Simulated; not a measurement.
# From PBE to G0W0: MoSi2N4/MoSi2N4 (MoSi2N4 type bilayer), part 2 of 3

Wanted: the fundamental gap of MoSi2N4/MoSi2N4 (MoSi2N4 type bilayer) with a many-body correction, and what it costs.

PBE, then G0W0 on it, plane waves, PAW. Known limits of the many-body steps: not at the basis limit; coarse mesh for a sheet; no spin-orbit coupling.

So far: The structure; Relaxation.

## 3. The PBE band structure

Levels along a band path, at the cheap level, show where the edges lie and whether the meshes to come will hold them.

This step: DFT, PBE, plane waves, PAW; PAW set soft_1.

The cell differs from the one that the last finished run ended in (c 61.400 → 57.900 Å).

Input file input.yaml:

```yaml
crystal:
  lattice:
    - [2.8930289679, 0.0, 0.0]
    - [-1.4465144839, 2.5054365801, 0.0]
    - [0.0, 0.0, 57.9]
  atoms:
    - { symbol: Mo, position: [0.0, 0.0, 0.4107182548] }
    - { symbol: "N", position: [0.3333333333, 0.6666666667, 0.4321850599] }
    - { symbol: "N", position: [0.3333333333, 0.6666666667, 0.3892432908] }
    - { symbol: Si, position: [0.3333333333, 0.6666666667, 0.4622225449] }
    - { symbol: Si, position: [0.3333333333, 0.6666666667, 0.3591929791] }
    - { symbol: "N", position: [0.6666666667, 0.3333333333, 0.4710100508] }
    - { symbol: "N", position: [0.6666666667, 0.3333333333, 0.3503666239] }
    - { symbol: Mo, position: [0.3333333333, 0.6666666667, 0.5892817452] }
    - { symbol: "N", position: [0.0, 0.0, 0.6107567092] }
    - { symbol: "N", position: [0.0, 0.0, 0.5678149401] }
    - { symbol: Si, position: [0.0, 0.0, 0.6408070209] }
    - { symbol: Si, position: [0.0, 0.0, 0.5377774551] }
    - { symbol: "N", position: [0.6666666667, 0.3333333333, 0.6496333761] }
    - { symbol: "N", position: [0.6666666667, 0.3333333333, 0.5289899492] }
  periodic: [true, true, false]
kpoints:
  mp_grid: { grid: [9, 9, 1] }
  band_path:
    path:
      - [0, 0, 0]
      - [0.5, 0, 0]
      - [0.3333333333333, 0.3333333333333, 0]
      - [0, 0, 0]
    npoints: 10
hamiltonian:
  xc: pbe
  pseudopotentials: { kind: paw, paw: { folder: soft_1 } }
scf:
  occupations: { method: fermi_dirac, width: 0.02 }
  n_extra_bands: 8
output:
  eigenvalues: true
  forces: true
  stress: true
  write_density: true
  write_potential: true
  elf: true
  volumetric_format: npy
```

The run is started by

```
dft run input.yaml --threads 8 --pin off --max-ram 17510MiB --backend cpu --events-out ev --progress --plain --runs-dir out
```

Numbers of over 12 decimals in the logs are rounded to 6 here.

Output:

```text
[...]
Crystal: 14 atoms, lattice volume = 419.677 Å³
Basis set: ecut = 420 eV, 8173 PW (Γ), exchange–correlation on 40×40×800 points (8 copies of the dense FFT grid, shifted against one another)
Bands: 50, of which v1, the nominal top of the filled ones, is band 42 counted from 1 (41 counted from 0)
Symmetry: 12 space group operations
[...]
k-points: 12 of 81
[...]
SCF iter   1: F=—  HF=-15559.695575 eV  |F-HF|=—  |Δ(HF+E_count)|=         —  Δρ=1.21e-1  dr2=7.32e1  ethr=3.10e-3  ⟨swp⟩=14.2  Hψ=4669  notcnv=0
[...]
SCF iter  13: F=-15540.183443 eV  HF=-15540.183443 eV  |F-HF|=2.87e-8  |Δ(HF+E_count)|=   3.77e-8  Δρ=3.20e-6  dr2=4.27e-8  ethr=1.19e-10  ⟨swp⟩=31.9  Hψ=8505  notcnv=0
SCF 1 converged in 13 iterations: F = -15540.183443 eV  dr2 = 4.27e-8
[...]
NSCF: frozen V_eff on 31 k-points
WARN: The output density's exchange-correlation potential varies sharply where the density is thin. Do not read a vacuum level from v_tot or v_xc, or from such a field of the output density. On a cell that repeats whose density bears no net charge and no dipole along the vacuum's axis use v_es (v_loc + v_h of the components); under efield.dipole_correction with no amplitude use v_es + v_field, which holds any externa [...]
SCF converged after 13 iterations
Free energy (F): -15540.183443 eV
[...]
Internal energy: -15540.183443 eV  (E = F + TS)
E sigma→0 (E₀):  -15540.183443 eV
Fermi energy:    -4.483666 eV
[...]
--- Forces (eV/Å), atoms counted from 1 ---
  atom   1  Mo     0.00000000    -0.00000000    -0.01308354
  atom   2  N      0.00000000    -0.00000000     0.01107706
  atom   3  N      0.00000000    -0.00000000    -0.01831858
  atom   4  Si     0.00000000    -0.00000000     0.04529207
  atom   5  Si     0.00000000     0.00000000    -0.12978776
  atom   6  N     -0.00000000     0.00000000     0.02551685
  atom   7  N      0.00000000     0.00000000    -0.06780356
  atom   8  Mo    -0.00000000     0.00000000     0.01308354
  atom   9  N     -0.00000000     0.00000000     0.01831858
  atom  10  N     -0.00000000     0.00000000    -0.01107706
  atom  11  Si    -0.00000000     0.00000000     0.12978776
  atom  12  Si    -0.00000000     0.00000000    -0.04529207
  atom  13  N     -0.00000000    -0.00000000     0.06780356
  atom  14  N      0.00000000    -0.00000000    -0.02551685
  max |Σ_I F_I| component: 4.16e-17 eV/Å
--- 2D stress c σ (N/m, compression-positive) ---
        8.892815       0.000000       0.000000
        0.000000       8.892815       0.000000
        0.000000       0.000000       0.000000
  P = ½ c Tr σ = 8.8928 N/m
--- Band table (eV; the first three rows and the last of 12) ---
  k-point 0: bands = [... 38 lower, -7.8437, -7.5412, -5.4083, -5.3447, -2.5612, -2.5612, -2.5611, -2.5611, ... 4 higher]
  k-point 1: bands = [... 38 lower, -7.5778, -7.4159, -5.6444, -5.6164, -2.7568, -2.6972, -2.6024, -2.6021, ... 4 higher]
  k-point 2: bands = [... 38 lower, -7.7141, -7.5256, -6.3475, -6.3391, -2.6696, -2.6535, -2.6530, -2.6069, ... 4 higher]
  k-point 11: bands = [... 38 lower, -7.6647, -7.4881, -5.7112, -5.6869, -3.5957, -3.5957, -1.2826, -1.2826, ... 4 higher]
```

Elapsed: 7.2 s, on 8 threads of Arm Neoverse V2, shared host; peak memory 1.4 GiB.

Numbers from this step:

```
filled bands                    : 42
gap                             : 1.749 eV
valence top at                  : Γ
conduction bottom at            : K
least direct gap                : 2.091 eV
cell height                     : 57.9 Å
thickness between outer atoms   : 17.33 Å
ionisation potential (top face) : 5.344 eV
electron affinity (top face)    : 3.595 eV
```

The gap is indirect, with the least direct gap 0.34 eV higher.

Electronic bands along the path, in eV, zero at the top of the highest nominally filled band:

| point | band 39 | band 40 | band 41 | band 42 | band 43 | band 44 | band 45 | band 46 |
| --- | --- | --- | --- | --- | --- | --- | --- | --- |
| Γ | -2.50 | -2.20 | -0.06 | 0.00 | 2.78 | 2.78 | 2.78 | 2.78 |
| halfway | -2.38 | -2.18 | -1.15 | -1.14 | 2.70 | 2.70 | 2.72 | 2.77 |
| M | -2.00 | -1.84 | -1.07 | -1.04 | 2.37 | 2.41 | 2.86 | 2.87 |
| halfway | -2.17 | -2.00 | -0.77 | -0.74 | 2.44 | 2.44 | 3.59 | 3.68 |
| K | -2.32 | -2.14 | -0.37 | -0.34 | 1.75 | 1.75 | 4.06 | 4.06 |
| halfway | -2.37 | -2.28 | -1.32 | -1.32 | 2.69 | 2.74 | 2.95 | 2.95 |
| Γ | -2.50 | -2.20 | -0.06 | 0.00 | 2.78 | 2.78 | 2.78 | 2.78 |

Valence density in the ca plane at fractional y = 0.667, with atoms of N and Si and Mo within 0.2 Å of it. It is the smooth field of the valence electrons, not physical close to the nuclei.

Ten steps, logarithmic in the rise over the least value, from '0' (0.0 e/Å³) to '9' (3.4 e/Å³), each cell a mean:
```
00000000000000000013466543334567754433456653
00000000000000000013466543334567754433456653
00000000000000000012456554456666666554456653
00000000000000000012455555688765578876555543
00000000000000000012344346899965589997534442
00000000000000000012344356899965689997533442
00000000000000000012355556788865578876545542
00000000000000000012456554556666666654456653
```
Columns run along c (16.0 Å, from fractional 0.22 to 0.49 of the cell), rows up along a (2.9 Å). Atoms in or near the plane, at fractional coordinates: N at (0.43, 0.33), N at (0.39, 0.33), Si at (0.46, 0.33), Si at (0.36, 0.33).

ELF in the ca plane at fractional y = 0.667, with atoms of N and Si and Mo within 0.2 Å of it. It is the smooth field of the valence electrons, not physical close to the nuclei.

Ten even steps from '0' (0.00) to '9' (0.87), each cell a mean:
```
00000000000000000135778741112125411211268876
00000000000000000135778741111125411111268876
00000000000000000013678742466422236653368864
00000000000000000002455436888841278887335542
00000000000000000001222338963761485499532221
00000000000000000001222338952762484399532221
00000000000000000001355336888841278888324542
00000000000000000013578743477522237753368864
```
Columns run along c (16.0 Å, from fractional 0.22 to 0.49 of the cell), rows up along a (2.9 Å). Atoms in or near the plane, at fractional coordinates: N at (0.43, 0.33), N at (0.39, 0.33), Si at (0.46, 0.33), Si at (0.36, 0.33).

## 4. One-shot GW

G0W0 replaces the xc potential by the self-energy, built once from these orbitals. Only a window of levels is corrected, while the sums run over the empty bands that the input names. This step takes PAW set soft_1 files.

This step: G0W0 on PBE, plane waves, PAW; PAW set soft_1.

input.yaml, as its differences from that of step 3:

```diff
@@ -22,10 +22,3 @@
 kpoints:
-  mp_grid: { grid: [9, 9, 1] }
-  band_path:
-    path:
-      - [0, 0, 0]
-      - [0.5, 0, 0]
-      - [0.3333333333333, 0.3333333333333, 0]
-      - [0, 0, 0]
-    npoints: 10
+  mp_grid: { grid: [6, 6, 1] }
 hamiltonian:
@@ -34,11 +27,9 @@
 scf:
-  occupations: { method: fermi_dirac, width: 0.02 }
-  n_extra_bands: 8
-output:
-  eigenvalues: true
-  forces: true
-  stress: true
-  write_density: true
-  write_potential: true
-  elf: true
-  volumetric_format: npy
+  occupations: { method: fixed }
+  convergence: { dr2_threshold: 1.0e-10 }
+gw:
+  n_empty_bands: 388
+  ecut_chi: 55.0
+  qp_bands: [v4, c4]
+  qp_kpoints: band_edges
+  screening: { model: contour_deformation }
```

Output:

```text
[...]
Crystal: 14 atoms, lattice volume = 419.677 Å³
Basis set: ecut = 420 eV, 8173 PW (Γ)
Bands: 56, of which v1, the nominal top of the filled ones, is band 42 counted from 1 (41 counted from 0)
Symmetry: 12 space group operations
[...]
k-points: 7 of 36
[...]
SCF iter   1: F=—  HF=-15559.686668 eV  |F-HF|=—  |Δ(HF+E_count)|=         —  Δρ=1.21e-1  dr2=7.32e1  ethr=3.10e-3  ⟨swp⟩=7.3  Hψ=2258  notcnv=0  defer=80
[...]
SCF iter  17: F=-15540.179779 eV  HF=-15540.179779 eV  |F-HF|=8.19e-10  |Δ(HF+E_count)|=  6.31e-10  Δρ=5.42e-8  dr2=3.12e-11  ethr=1.00e-12  ⟨swp⟩=3.0  Hψ=1028  notcnv=0
SCF 1 converged in 17 iterations: F = -15540.179779 eV  dr2 = 3.12e-11
[...]
G₀W₀ screening: q 1/7
[... further progress lines ...]
SCF converged after 17 iterations
Free energy (F): -15540.179779 eV
[...]
Internal energy: -15540.179779 eV  (E = F + TS)
E sigma→0 (E₀):  -15540.179779 eV
Fermi energy:    -5.346910 eV
[...]
--- Band table (eV; the first three rows and the last of 7) ---
  k-point 0: bands = [... 38 lower, -7.8447, -7.5421, -5.4105, -5.3469, -2.5621, -2.5621, -2.5620, -2.5620, ... 10 higher]
  k-point 1: bands = [... 38 lower, -7.6308, -7.4711, -5.9814, -5.9709, -2.7470, -2.6764, -2.6381, -2.6376, ... 10 higher]
  k-point 2: bands = [... 38 lower, -7.6475, -7.4258, -6.6404, -6.6015, -2.5333, -2.5327, -2.5039, -2.4742, ... 10 higher]
  k-point 6: bands = [... 38 lower, -7.6648, -7.4882, -5.7115, -5.6872, -3.5984, -3.5984, -1.2827, -1.2827, ... 10 higher]
  ° read free of the cell's end (the report's vacuum.weakly_bound_levels)
--- G₀W₀: contour deformation, 6 samples at zero and on the imaginary axis and 2 off it, 36 q-points, 388 empty bands' worth ---
  eigenvalues of the whole cell's RPA ε∞ on this k-mesh (on a slab, of 1 + 4πα/V) = 1.2646, 3.8046, 3.8046; static W/v taken at q = 0 is 0.357240
  bands read: the sum over 430 bands ends inside a degenerate multiplet in 1 slot, whose members it reads at an even weight; the widest, k=6: bands 430 to 431 (counted from 1) at 1/2 each
  gw.qp_kpoints: band_edges: 6 of 7 stored k-points solved, in 1 pass; an edge of the gap read off the rows below is read off those points alone
    valence top: of the k-points left out ik 4 came nearest to being solved in a further pass, in band 42 (counted from 1, as in the quasiparticle table): it holds the edge there only if its correction is more favourable than any solved in that band by at least 1.281 eV; those differ by 0.253 eV
    conduction bottom: of the k-points left out ik 4 came nearest to being solved in a further pass, in band 43 (counted from 1, as in the quasiparticle table): it holds the edge there only if its correction is more favourable than any solved in that band by at least 0.682 eV; those differ by 0.343 eV
    ik  band        ε_KS         Σx   Σc(E_QP)       V_xc       Z   E_QP_lin       E_QP  E_QP is
     0    39     -7.8447   -21.0780     3.6783   -17.2037  0.7593    -8.0414    -8.0406  root
     0    40     -7.5421   -21.4263     3.6856   -17.5979  0.7622    -7.6853    -7.6849  root
     0    41     -5.4105   -20.9631     1.3970   -19.8711  0.7611    -5.1066    -5.1055  root
     0    42     -5.3469   -21.1037     1.4409   -19.9841  0.7615    -5.0269    -5.0256  root
     0    43     -2.5621   -15.2345    -3.8088   -20.2133  0.7529    -1.3561    -1.3921  root
     0    44     -2.5621   -15.2345    -3.8088   -20.2133  0.7529    -1.3561    -1.3921  root
     0    45     -2.5620   -15.2346    -3.8084   -20.2130  0.7529    -1.3560    -1.3920  root
     0    46     -2.5620   -15.2346    -3.8084   -20.2130  0.7529    -1.3560    -1.3920  root
     1    39     -7.6308   -21.5561     3.6716   -17.8260  0.7578    -7.6895    -7.6894  root
     1    40     -7.4711   -21.6631     3.6834   -17.9071  0.7601    -7.5437    -7.5436  root
     1    41     -5.9814   -20.9203     1.6982   -19.4709  0.7560    -5.7335    -5.7326  root
     1    42     -5.9709   -20.9221     1.7036   -19.4677  0.7563    -5.7227    -5.7217  root
     1    43     -2.7470   -14.6130    -3.7911   -19.4760  0.7627    -1.6480    -1.6751  root
     1    44     -2.6764   -14.8673    -3.7870   -19.7583  0.7600    -1.5421    -1.5725  root
     1    45     -2.6381   -15.4763    -3.8894   -20.5294  0.7535    -1.4394    -1.4744  root
     1    46     -2.6376   -15.4774    -3.8895   -20.5307  0.7534    -1.4388    -1.4738  root
     2    39     -7.6475   -21.1813     3.6802   -17.2816  0.7576    -7.8680    -7.8671  root
     2    40     -7.4258   -21.4433     3.6630   -17.5994  0.7603    -7.6073    -7.6067  root
     2    41     -6.6404   -20.2682     1.8645   -18.5295  0.7541    -6.5149    -6.5147  root
     2    42     -6.6015   -20.3862     1.9218   -18.5908  0.7548    -6.4754    -6.4751  root
     2    43     -2.5333   -16.3003    -4.3393   -21.8199  0.7498    -1.3143    -1.3530  root
     2    44     -2.5327   -16.3025    -4.3394   -21.8224  0.7498    -1.3135    -1.3521  root
     2    45     -2.5039   -14.4850    -4.0781   -19.6442  0.7596    -1.3919    -1.4228  root
     2    46     -2.4742   -14.5673    -4.0702   -19.7305  0.7585    -1.3489    -1.3812  root
     3    39     -7.3435   -21.7517     3.4449   -18.4755  0.7511    -7.1753    -7.1747  root
     3    40     -7.1883   -21.5890     3.7310   -17.6414  0.7620    -7.4058    -7.4050  root
     3    41     -6.4132   -20.0742     1.7936   -18.3876  0.7618    -6.3063    -6.3061  root
     3    42     -6.3813   -20.1875     1.8535   -18.4427  0.7620    -6.2729    -6.2726  root
     3    43     -2.9786    -8.5397    -4.1739   -13.5507  0.7998    -2.1285    -2.1415  root
     3    44     -2.9318    -8.6887    -4.1857   -13.7374  0.7986    -2.0546    -2.0689  root
     3    45     -2.4893    -9.4119    -4.2391   -14.5983  0.7892    -1.5220    -1.5421  root
     3    46     -2.4732    -9.8254    -4.2595   -15.0520  0.7871    -1.4848    -1.5061  root
     5    39     -7.5918   -21.4246     3.7388   -17.4441  0.7568    -7.8347    -7.8336  root
     5    40     -7.4200   -21.6072     3.7334   -17.6554  0.7598    -7.6394    -7.6385  root
     5    41     -6.3313   -20.8472     1.7393   -19.3509  0.7567    -6.0892    -6.0883  root
     5    42     -6.3001   -20.9502     1.7974   -19.3965  0.7571    -6.0573    -6.0564  root
     5    43     -2.7954   -16.8650    -3.8415   -21.8492  0.7504    -1.6185    -1.6526  root
     5    44     -2.7862   -16.9205    -3.8415   -21.9093  0.7499    -1.6042    -1.6388  root
     5    45     -1.6578   -16.4461    -4.9041   -22.5303  0.7351    -0.4272    -0.4779  root
     5    46     -1.6490   -16.3835    -4.8973   -22.4599  0.7352    -0.4190    -0.4699  root
     6    39     -7.6648   -21.0144     3.4995   -17.1524  0.7577    -8.0302    -8.0273  root
     6    40     -7.4882   -21.1669     3.4501   -17.4174  0.7618    -7.7893    -7.7876  root
     6    41     -5.7115   -20.8790     1.2629   -19.9756  0.7617    -5.3537    -5.3521  root
     6    42     -5.6872   -20.9591     1.3143   -20.0069  0.7619    -5.3268    -5.3252  root
     6    43     -3.5984   -17.2278    -3.2407   -21.5650  0.7565    -2.4766    -2.5019  root
     6    44     -3.5984   -17.2278    -3.2407   -21.5650  0.7565    -2.4766    -2.5019  root
     6    45     -1.2827   -16.0423    -5.0450   -22.2315  0.7320    -0.0857    -0.1386  root
     6    46     -1.2827   -16.0423    -5.0450   -22.2315  0.7320    -0.0857    -0.1386  root
```

Elapsed: 2 min, on 8 threads; peak memory 4.9 GiB; 15 min of CPU time.

Numbers from this step:

```
bands summed                                 : 430
plane waves in the screening matrix          : 389
q-points in the mesh                         : 36
G0W0 gap on the mesh                         : 2.524 eV
k of the valence top                         : 0, 0, 0
k of the conduction bottom                   : 0.3333, 0.3333, 0
starting gap on the mesh                     : 1.749 eV
Z at the valence top                         : 0.7615
Z at the conduction bottom                   : 0.7565
least direct G0W0 gap on the computed points : 2.823 eV
```

The gap on the mesh goes from 1.75 eV to 2.52 eV, a correction of +0.78 eV. Between the two edge states, bare exchange in place of the xc potential would open the gap by 5.46 eV, and correlation takes back 4.68 eV.

Limits: finite bands, cutoff and mesh; coarse mesh for a sheet; no spin-orbit coupling. v1 is the top filled band, c1 the lowest empty one. The levels before and after the correction (eV, zero at the valence-band top of each column):

|  | conduction bottom | valence top |
| --- | --- | --- |
| Kohn-Sham | 1.75 | 0.00 |
| G0W0 | 2.52 | 0.00 |

|  | level | occupation | energy (eV) |
| --- | --- | --- | --- |
| Kohn-Sham | Γ v3 | 2 | -2.195 |
| Kohn-Sham | Γ v2 | 2 | -0.064 |
| Kohn-Sham | Γ v1 | 2 | 0.000 |
| Kohn-Sham | Γ c1-c3 | 0 | 2.785 |
| Kohn-Sham | (0.333 0.333 0) v3 | 2 | -2.141 |
| Kohn-Sham | (0.333 0.333 0) v2 | 2 | -0.365 |
| Kohn-Sham | (0.333 0.333 0) v1 | 2 | -0.340 |
| Kohn-Sham | (0.333 0.333 0) c1-c2 | 0 | 1.749 |
| Kohn-Sham | (0.333 0.333 0) c3 | 0 | 4.064 |
| G0W0 | Γ v3 | 2 | -2.659 |
| G0W0 | Γ v2 | 2 | -0.080 |
| G0W0 | Γ v1 | 2 | 0.000 |
| G0W0 | Γ c1-c3 | 0 | 3.634 |
| G0W0 | (0.333 0.333 0) v3 | 2 | -2.762 |
| G0W0 | (0.333 0.333 0) v2 | 2 | -0.326 |
| G0W0 | (0.333 0.333 0) v1 | 2 | -0.300 |
| G0W0 | (0.333 0.333 0) c1-c2 | 0 | 2.524 |
| G0W0 | (0.333 0.333 0) c3 | 0 | 4.887 |

The parts of the quasiparticle energy at the two band edges (eV; QP = start + Σx + Σc − Vxc):

| run | edge | start | Σx | Σc | Vxc | Z | QP |
| --- | --- | --- | --- | --- | --- | --- | --- |
| G0W0 | valence top | -5.35 | -21.10 | 1.44 | -19.98 | 0.76 | -5.03 |
| G0W0 | conduction bottom | -3.60 | -17.23 | -3.24 | -21.57 | 0.76 | -2.50 |

(Continued in part 3 of 3.)

[Paths, hosts, dates, memory and timing lines, banners, echoed tables and standing remarks are left out of the program output.]

[Logs are printed without paths, hosts, clocks, repeated set-up lines and the standing remarks that a program may print on its own settings, such as how far it seeks lower states.]

[Runs of the session that timed out or met a known fault of the program may be left out.]

[Cells called generated may have been cut or substituted from an entry of the Crystallography Open Database or the Materials Project.]

[Hosts, paths, dates, database ids (printed as entryN), source tags and the programs' standing remarks are cut or masked in the printed files.]
